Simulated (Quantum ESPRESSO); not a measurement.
# Carriers in Al7GaAs8 (alloy, x = 0.125, one random ordering in a cell of 16 atoms, cell built by hand)

How do electrons and holes move in Al7GaAs8 (alloy, x = 0.125, one random ordering in a cell of 16 atoms, cell built by hand)? Find the band edges, their curvature and the transport coefficients against doping.

Method: DFT PBEsol, scalar-relativistic, plane waves, GBRV ultrasoft pseudopotentials, in Quantum ESPRESSO 7.5.

The structure was built from a prototype and need not be the compound's stable phase.

### Step 1. Starting point

It takes space group F-43m (No. 216, cubic). The conventional cell has a = 11.320 Å, b = 11.320 Å, c = 11.320 Å, α = 90.00°, β = 90.00°, γ = 90.00°. Nearest to Al lie 4 As at 2.45 Å. Ga has 4 As at 2.45 Å nearest. Al has 4 As at 2.45 Å nearest. As has 3 Al at 2.45 Å and 1 Ga at 2.45 Å nearest. Nearest to As lie 4 Al at 2.45 Å. Farther neighbours are not listed.

### Step 2. A first look on a coarse mesh

A cheap first run: it tells metal from semiconductor and sets the mesh and the occupations of what follows.

File probe.in:

```
&CONTROL
  calculation = 'scf'
  prefix      = 'x'
  outdir      = './tmp'
  pseudo_dir  = './pseudo'
  tprnfor     = .true.
  tstress     = .true.
  verbosity   = 'high'
/
&SYSTEM
  ibrav       = 0
  nat         = 16
  ntyp        = 3
  ecutwfc     = 45.0
  ecutrho     = 270.0
  occupations = 'smearing'
  smearing    = 'gaussian'
  degauss     = 0.01
/
&ELECTRONS
  conv_thr         = 1.0d-07
  mixing_beta      = 0.7
  electron_maxstep = 100
/
ATOMIC_SPECIES
 Al     26.9815  Al.upf
 Ga     69.7230  Ga.upf
 As     74.9216  As.upf
CELL_PARAMETERS angstrom
     0.000000000    5.660000000    5.660000000
     5.660000000    0.000000000    5.660000000
     5.660000000    5.660000000    0.000000000
ATOMIC_POSITIONS crystal
 Al     0.750000000   0.750000000   0.250000000
 Al     0.750000000   0.250000000   0.250000000
 Ga     0.250000000   0.250000000   0.250000000
 Al     0.250000000   0.750000000   0.250000000
 Al     0.750000000   0.250000000   0.750000000
 Al     0.750000000   0.750000000   0.750000000
 Al     0.250000000   0.750000000   0.750000000
 Al     0.250000000   0.250000000   0.750000000
 As     0.625000000   0.125000000   0.125000000
 As     0.625000000   0.625000000   0.125000000
 As     0.125000000   0.625000000   0.125000000
 As     0.125000000   0.125000000   0.125000000
 As     0.625000000   0.625000000   0.625000000
 As     0.625000000   0.125000000   0.625000000
 As     0.125000000   0.125000000   0.625000000
 As     0.125000000   0.625000000   0.625000000
K_POINTS automatic
 4 4 4 0 0 0
```

Started as:

```
> OMP_NUM_THREADS=1 mpirun -n 4 pw.x -nk 4 -in probe.in > probe.out
```

The log of the run:

```text
Program PWSCF v.7.5

     This program is part of the open-source Quantum ESPRESSO suite
     for quantum simulation of materials; please cite
         "P. Giannozzi et al., J. Phys.:Condens. Matter 21 395502 (2009);
         "P. Giannozzi et al., J. Phys.:Condens. Matter 29 465901 (2017);
         "P. Giannozzi et al., J. Chem. Phys. 152 154105 (2020);
     in publications or presentations arising from this work. More details at

     Message from routine setup:
     using ibrav=0 with symmetry is DISCOURAGED, use correct ibrav instead

     G-vector sticks info
     --------------------
     sticks:   dense  smooth     PW     G-vecs:    dense   smooth      PW
     Sum        4267    2839    769               183527    99845   14331

     Using Slab Decomposition

     bravais-lattice index     =            0
     lattice parameter (alat)  =      15.1262  a.u.
     unit-cell volume          =    2447.2362 (a.u.)^3
     number of atoms/cell      =           16
     number of atomic types    =            3
     number of electrons       =        80.00
     number of Kohn-Sham states=           48
     kinetic-energy cutoff     =      45.0000  Ry
     charge density cutoff     =     270.0000  Ry
     scf convergence threshold =      1.0E-07
     mixing beta               =       0.7000
     number of iterations used =            8  plain     mixing
     Exchange-correlation= SLA  PW   PSX  PSC
                           (   1   4  10   8   0   0   0)

     celldm(1)=  15.126216  celldm(2)=   0.000000  celldm(3)=   0.000000
     celldm(4)=   0.000000  celldm(5)=   0.000000  celldm(6)=   0.000000

     crystal axes: (cart. coord. in units of alat)
               a(1) = (   0.000000   0.707107   0.707107 )
               a(2) = (   0.707107   0.000000   0.707107 )
               a(3) = (   0.707107   0.707107   0.000000 )

     reciprocal axes: (cart. coord. in units 2 pi/alat)
               b(1) = ( -0.707107  0.707107  0.707107 )
               b(2) = (  0.707107 -0.707107  0.707107 )
               b(3) = (  0.707107  0.707107 -0.707107 )

     PseudoPot. # 1 for Al read from file:
     ./pseudo/Al.upf
     Pseudo is Ultrasoft + core correction, Zval =  3.0
     Using radial grid of  893 points,  3 beta functions with:
                l(1) =   0
                l(2) =   1
                l(3) =   2
     Q(r) pseudized with  8 coefficients,  rinner =    0.900   0.900   0.900
                                                       0.900   0.900

     PseudoPot. # 2 for Ga read from file:
     ./pseudo/Ga.upf
     Pseudo is Ultrasoft + core correction, Zval = 19.0
     Using radial grid of  871 points,  6 beta functions with:
                l(1) =   0
                l(2) =   0
                l(3) =   1
                l(4) =   1
                l(5) =   2
                l(6) =   2
     Q(r) pseudized with  8 coefficients,  rinner =    1.250   1.250   1.250
                                                       1.250   1.250

     PseudoPot. # 3 for As read from file:
     ./pseudo/As.upf
     Pseudo is Ultrasoft + core correction, Zval =  5.0
     Using radial grid of  875 points,  6 beta functions with:
                l(1) =   0
                l(2) =   0
                l(3) =   1
                l(4) =   1
                l(5) =   2
                l(6) =   2
     Q(r) pseudized with  8 coefficients,  rinner =    1.300   1.300   1.300
                                                       1.300   1.300

     atomic species   valence    mass     pseudopotential
     Al                3.00    26.98150     Al( 1.00)
     Ga               19.00    69.72300     Ga( 1.00)
     As                5.00    74.92160     As( 1.00)

     24 Sym. Ops. (no inversion) found

                                    s                        frac. trans.

      isym =  1     identity

 cryst.   s( 1) = (     1          0          0      )
                  (     0          1          0      )
                  (     0          0          1      )

 cart.    s( 1) = (  1.0000000 -0.0000000  0.0000000 )
                  ( -0.0000000  1.0000000  0.0000000 )
                  ( -0.0000000  0.0000000  1.0000000 )

      isym =  2     180 deg rotation - cart. axis [0,0,1]

 cryst.   s( 2) = (     0          1         -1      )
                  (     1          0         -1      )
                  (     0          0         -1      )

 cart.    s( 2) = ( -1.0000000  0.0000000  0.0000000 )
                  (  0.0000000 -1.0000000  0.0000000 )
                  (  0.0000000 -0.0000000  1.0000000 )

      isym =  3     180 deg rotation - cart. axis [0,1,0]

 cryst.   s( 3) = (     0         -1          1      )
                  (     0         -1          0      )
                  (     1         -1          0      )

 cart.    s( 3) = ( -1.0000000 -0.0000000 -0.0000000 )
                  (  0.0000000  1.0000000 -0.0000000 )
                  (  0.0000000  0.0000000 -1.0000000 )

      isym =  4     180 deg rotation - cart. axis [1,0,0]

 cryst.   s( 4) = (    -1          0          0      )
                  (    -1          0          1      )
                  (    -1          1          0      )

 cart.    s( 4) = (  1.0000000  0.0000000 -0.0000000 )
                  ( -0.0000000 -1.0000000 -0.0000000 )
                  ( -0.0000000 -0.0000000 -1.0000000 )

      isym =  5     120 deg rotation - cart. axis [-1,-1,-1]

 cryst.   s( 5) = (     0          0          1      )
[...]
cart.    s( 5) = (  0.0000000  1.0000000 -0.0000000 )
[...]
isym =  6     120 deg rotation - cart. axis [-1,1,1]

 cryst.   s( 6) = (     1         -1          0      )
[...]
cart.    s( 6) = ( -0.0000000 -1.0000000 -0.0000000 )
[...]
isym =  7     120 deg rotation - cart. axis [1,1,-1]

 cryst.   s( 7) = (    -1          1          0      )
[...]
cart.    s( 7) = ( -0.0000000  1.0000000  0.0000000 )
[...]
isym =  8     120 deg rotation - cart. axis [1,-1,1]

 cryst.   s( 8) = (     0          0         -1      )
[...]
cart.    s( 8) = (  0.0000000 -1.0000000  0.0000000 )
[...]
isym =  9     120 deg rotation - cart. axis [1,1,1]

 cryst.   s( 9) = (     0          1          0      )
[...]
cart.    s( 9) = ( -0.0000000  0.0000000  1.0000000 )
[...]
isym = 10     120 deg rotation - cart. axis [-1,1,-1]

 cryst.   s(10) = (    -1          0          1      )
[...]
occupation numbers
     1.0000   1.0000   1.0000   1.0000   1.0000   1.0000   1.0000   1.0000
     1.0000   1.0000   1.0000   1.0000   1.0000   1.0000   1.0000   1.0000
     1.0000   1.0000   1.0000   1.0000   1.0000   1.0000   1.0000   1.0000
     1.0000   1.0000   1.0000   1.0000   1.0000   1.0000   1.0000   1.0000
     1.0000   1.0000   1.0000   1.0000   1.0000   1.0000   1.0000   1.0000
     0.0000   0.0000   0.0000   0.0000   0.0000   0.0000   0.0000   0.0000

          k = 0.1768 0.1768-0.1768 ( 12464 PWs)   bands (ev):

   -88.7266 -88.7265 -88.7265  -9.3423  -9.3417  -9.3417  -9.2598  -9.2598
    -6.7880  -5.7796  -5.4439  -5.3762  -5.3762  -5.0097  -4.9939  -4.9939
    -0.9648  -0.4097  -0.4097  -0.3103  -0.1942  -0.1942   0.0242   2.3338
     2.3562   2.3562   2.9687   2.9687   2.9717   3.2575   3.3087   3.3087
[...]
occupation numbers
[...]
k =-0.3536-0.3536 0.3536 ( 12476 PWs)   bands (ev):

[...]
occupation numbers
[...]
k = 0.3536 0.0000 0.0000 ( 12455 PWs)   bands (ev):

[...]
occupation numbers
[...]
k =-0.1768-0.5303 0.5303 ( 12476 PWs)   bands (ev):

[...]
occupation numbers
[...]
k = 0.0000-0.3536 0.3536 ( 12488 PWs)   bands (ev):

[...]
occupation numbers
[...]
k =-0.7071 0.0000 0.0000 ( 12518 PWs)   bands (ev):

[...]
occupation numbers
[...]
k =-0.7071 0.3536 0.0000 ( 12488 PWs)   bands (ev):

[...]
3.0955   3.1054   3.1231   3.1281   4.0224   4.0325   4.0459   4.0968
     8.2386   8.5219   8.5471   8.5819   8.5877   8.6595   8.7149   8.7960

     occupation numbers
     1.0000   1.0000   1.0000   1.0000   1.0000   1.0000   1.0000   1.0000
     1.0000   1.0000   1.0000   1.0000   1.0000   1.0000   1.0000   1.0000
     1.0000   1.0000   1.0000   1.0000   1.0000   1.0000   1.0000   1.0000
     1.0000   1.0000   1.0000   1.0000   1.0000   1.0000   1.0000   1.0000
     1.0000   1.0000   1.0000   1.0000   1.0000   1.0000   1.0000   1.0000
     0.0000   0.0000   0.0000   0.0000   0.0000   0.0000   0.0000   0.0000

     the Fermi energy is     5.6534 ev

!    total energy              =    -781.99147322 Ry
     estimated scf accuracy    <          1.9E-09 Ry
     smearing contrib. (-TS)   =      -0.00000000 Ry
     internal energy E=F+TS    =    -781.99147322 Ry

     The total energy is F=E-TS. E is the sum of the following terms:
     one-electron contribution =    -486.79819394 Ry
     hartree contribution      =     275.61351707 Ry
     xc contribution           =    -328.20185990 Ry
     ewald contribution        =    -242.60493645 Ry

     convergence has been achieved in  11 iterations

     Forces acting on atoms (cartesian axes, Ry/au):

     atom    1 type  1   force =     0.00000000   -0.00000000   -0.00106917
     atom    2 type  1   force =     0.00106917   -0.00000000    0.00000000
     atom    3 type  2   force =     0.00000000    0.00000000   -0.00000000
     atom    4 type  1   force =     0.00000000    0.00106917   -0.00000000
     atom    5 type  1   force =     0.00000000   -0.00106917   -0.00000000
     atom    6 type  1   force =    -0.00000000   -0.00000000   -0.00000000
     atom    7 type  1   force =    -0.00106917    0.00000000   -0.00000000
     atom    8 type  1   force =     0.00000000   -0.00000000    0.00106917
     atom    9 type  3   force =    -0.00064335    0.00064335    0.00064335
     atom   10 type  3   force =     0.00003724    0.00003724   -0.00003724
     atom   11 type  3   force =     0.00064335   -0.00064335    0.00064335
     atom   12 type  3   force =    -0.00064335   -0.00064335   -0.00064335
     atom   13 type  3   force =    -0.00003724   -0.00003724   -0.00003724
     atom   14 type  3   force =     0.00003724   -0.00003724    0.00003724
     atom   15 type  3   force =     0.00064335    0.00064335   -0.00064335
     atom   16 type  3   force =    -0.00003724    0.00003724    0.00003724
     The non-local contrib.  to forces
[...]
The ionic contribution  to forces
[...]
The local contribution  to forces
[...]
The core correction contribution to forces
[...]
The Hubbard contrib.    to forces
[...]
The SCF correction term to forces
[...]
atom    9 type  3   force =    -0.00000062    0.00000062    0.00000062
     atom   10 type  3   force =     0.00000891    0.00000891   -0.00000891
     atom   11 type  3   force =     0.00000062   -0.00000062    0.00000062
     atom   12 type  3   force =    -0.00000062   -0.00000062   -0.00000062
     atom   13 type  3   force =    -0.00000891   -0.00000891   -0.00000891
     atom   14 type  3   force =     0.00000891   -0.00000891    0.00000891
     atom   15 type  3   force =     0.00000062    0.00000062   -0.00000062
     atom   16 type  3   force =    -0.00000891    0.00000891    0.00000891

     Total force =     0.003441     Total SCF correction =     0.000036

     Computing stress (Cartesian axis) and pressure

          total   stress  (Ry/bohr**3)                   (kbar)     P=        6.69
   0.00004550  -0.00000000   0.00000000            6.69       -0.00        0.00
  -0.00000000   0.00004550  -0.00000000           -0.00        6.69       -0.00
   0.00000000  -0.00000000   0.00004550            0.00       -0.00        6.69

     kinetic stress (kbar)   2814.33      0.00     -0.00
                                0.00   2814.33      0.00
                               -0.00     -0.00   2814.33

     local   stress (kbar)    330.86      0.00      0.00
                                0.00    330.86      0.00
                                0.00      0.00    330.86

     nonloc. stress (kbar)  -1911.66      0.00     -0.00
                                0.00  -1911.66      0.00
                               -0.00      0.00  -1911.66

     hartree stress (kbar)   5522.44      0.00      0.00
                                0.00   5522.44      0.00
                                0.00      0.00   5522.44

     exc-cor stress (kbar)  13059.61     -0.00      0.00
                               -0.00  13059.61      0.00
                                0.00      0.00  13059.61

     corecor stress (kbar) -14947.84     -0.00     -0.00
                               -0.00 -14947.84     -0.00
                               -0.00     -0.00 -14947.84

     ewald   stress (kbar)  -4861.05     -0.00     -0.00
                               -0.00  -4861.05      0.00
                               -0.00      0.00  -4861.05

     hubbard stress (kbar)      0.00      0.00      0.00
                                0.00      0.00      0.00
                                0.00      0.00      0.00

     DFT-D   stress (kbar)      0.00      0.00      0.00
[...]
XDM     stress (kbar)      0.00      0.00      0.00
[...]
dft-nl  stress (kbar)      0.00      0.00      0.00
                                0.00      0.00      0.00
                                0.00      0.00      0.00

     TS-vdW  stress (kbar)      0.00      0.00      0.00
                                0.00      0.00      0.00
                                0.00      0.00      0.00

     MDB     stress (kbar)      0.00      0.00      0.00
                                0.00      0.00      0.00
                                0.00      0.00      0.00

     3D-RISM stress (kbar)      0.00      0.00      0.00
                                0.00      0.00      0.00
                                0.00      0.00      0.00

     Writing all to output data dir ./tmp/x.save/ :
     XML data file, charge density, pseudopotentials, collected wavefunctions

   JOB DONE.
```

Elapsed: 63 s, on 4 MPI ranks of Arm Neoverse V2, shared host; peak memory 0.39 GiB.

This step gave:

```yaml
free_energy: -10639.5360 eV
energy_per_atom: -664.9710 eV
volume_per_atom: 22.67 Å³
pressure: 0.669 GPa
gap_on_the_ground_state_mesh: 1.199 eV
```

The cell starts near rest (0.7 GPa), and the mesh shows a gap of 1.20 eV.

[end of part 1 of 7]

[Launcher and loader lines and one remark on files are left out of these logs.]

[Logs are printed without paths, hosts, clocks, repeated set-up lines and the standing remarks that a program may print on its own settings, such as how far it seeks lower states.]

[Hosts, paths, dates, database ids (printed as entryN), source tags and the programs' standing remarks are cut or masked in the printed files.]
